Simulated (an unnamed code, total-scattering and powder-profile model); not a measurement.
# One structure, several PDFs: ZnInGaAgS₄

Space group I-4 (no. 82), a = 5.7523 Å, c = 10.8259 Å.

| site | atom | x | y | z |
| --- | --- | --- | --- | --- |
| 2b | In | 1/2 | 1/2 | 0 |
| 2d | Ag | 1/2 | 0 | 1/4 |
| 2c | Ga | 0 | 1/2 | 1/4 |
| 2a | Zn | 0 | 0 | 0 |
| 8g | S | 0.2089 | 0.7577 | 0.1312 |

A made-up structure: cell and coordinates come from a PBEsol relaxation of a made-up starting structure.

G(r) = 4πr[ρ(r) − ρ₀] is calculated in real space: each pair gives a Gaussian of variance (Ui + Uj)(1 − δ₂/r² + Qbroad²r²) and weight bi bj/⟨b⟩², damped by exp(−(Qdamp r)²/2) and cut at Qmax. Base settings: neutron weights (absorption by In left out), Uiso In 0.0085, Ag 0.0089, Ga 0.0111, Zn 0.0092, S 0.0107 Å², Qmax 25 Å⁻¹, Qdamp 0.006 Å⁻¹, Qbroad 0.01 Å⁻¹, δ₂ 2 Å², r up to 12.0 Å.

Maxima of clear prominence from the shortest distance on (24 at most), r in Å (G in Å⁻²): 2.33 (1.9), 3.98 (6.0), 4.60 (1.5), 5.84 (-0.1), 6.95 (5.5), 8.16 (1.1), 8.58 (0.6), 9.08 (1.5), 9.79 (-1.2), 10.61 (6.9).

Change: Qmax to 16.

Maxima: 2.35 (1.8), 3.98 (5.8), 4.59 (1.5), 5.87 (-0.1), 6.95 (5.5), 8.15 (1.1), 8.57 (0.6), 9.09 (1.4), 9.81 (-1.3), 10.61 (7.0). Against the base, the maximum nearest 2.33 Å goes from 1.9 to 1.8 Å⁻² (shells may merge or split there), the r.m.s. of G beyond 8.4 Å goes from 2.60 to 2.60, the largest change of G is +0.1 Å⁻², at 3.8 Å and the ripple well below the shortest distance goes from 0.00 to 0.04. Qmax sets the resolution: a lower cut widens all peaks alike and adds ripples of period 2π/Qmax.

Change: Qmax removed.

Maxima: 2.33 (2.0), 3.98 (6.0), 4.60 (1.5), 5.83 (-0.1), 6.95 (5.5), 8.16 (1.1), 8.58 (0.6), 9.08 (1.5), 9.79 (-1.2), 10.61 (6.9). Against the base, the maximum nearest 2.33 Å goes from 1.9 to 2.0 Å⁻² (shells may merge or split there), the r.m.s. of G beyond 8.4 Å goes from 2.60 to 2.60 and the largest change of G is +0.0 Å⁻², at 2.3 Å. Qmax sets the resolution: a lower cut widens all peaks alike and adds ripples of period 2π/Qmax.

Change: the radiation to x-rays.

Maxima: 2.55 (1.0), 3.98 (6.9), 4.56 (1.3), 5.80 (-0.1), 6.95 (6.2), 8.16 (1.1), 8.58 (0.5), 9.08 (1.8), 9.79 (-1.1), 10.62 (7.5). Against the base, the maximum at 2.33 Å is no longer clear, the r.m.s. of G beyond 8.4 Å goes from 2.60 to 2.85 and the largest change of G is -1.1 Å⁻², at 2.3 Å. Distances stay, weights change with bi bj.

Change: δ₂ to 0.

Maxima: 2.36 (1.5), 3.98 (5.6), 4.60 (1.5), 5.85 (-0.2), 6.95 (5.4), 8.16 (1.1), 8.58 (0.6), 9.08 (1.4), 9.79 (-1.2), 10.61 (6.9). Against the base, the maximum nearest 2.33 Å goes from 1.9 to 1.5 Å⁻² (shells may merge or split there), the r.m.s. of G beyond 8.4 Å goes from 2.60 to 2.59 and the largest change of G is -0.5 Å⁻², at 2.3 Å. δ₂ narrows mostly the nearest peaks, as correlated motion does.

**Question.** One more setting was changed from the base, and the maxima became 2.33 (1.9), 3.98 (5.3), 4.60 (1.3), 5.84 (-0.1), 6.95 (3.9), 8.16 (0.7), 9.08 (0.8), 10.61 (3.1). Which, and how?

Against the base, the maximum nearest 2.33 Å goes from 1.9 to 1.9 Å⁻² (shells may merge or split there), the r.m.s. of G beyond 8.4 Å goes from 2.60 to 1.18 and the largest change of G is -3.8 Å⁻², at 10.6 Å. The change: Qdamp to 0.12. Qdamp scales G by exp(−(Qdamp r)²/2), so it lowers the near peaks least.

Measured cost of a run of the study that this comes from (unnamed code, cell relaxation, PBEsol, ZnInGaAgS4, 8 atoms, k-mesh 6×6×6, cutoff 420 eV): 77 s on 4 threads of Arm Neoverse V1, shared host.

[A formula made up here can match a known compound.]
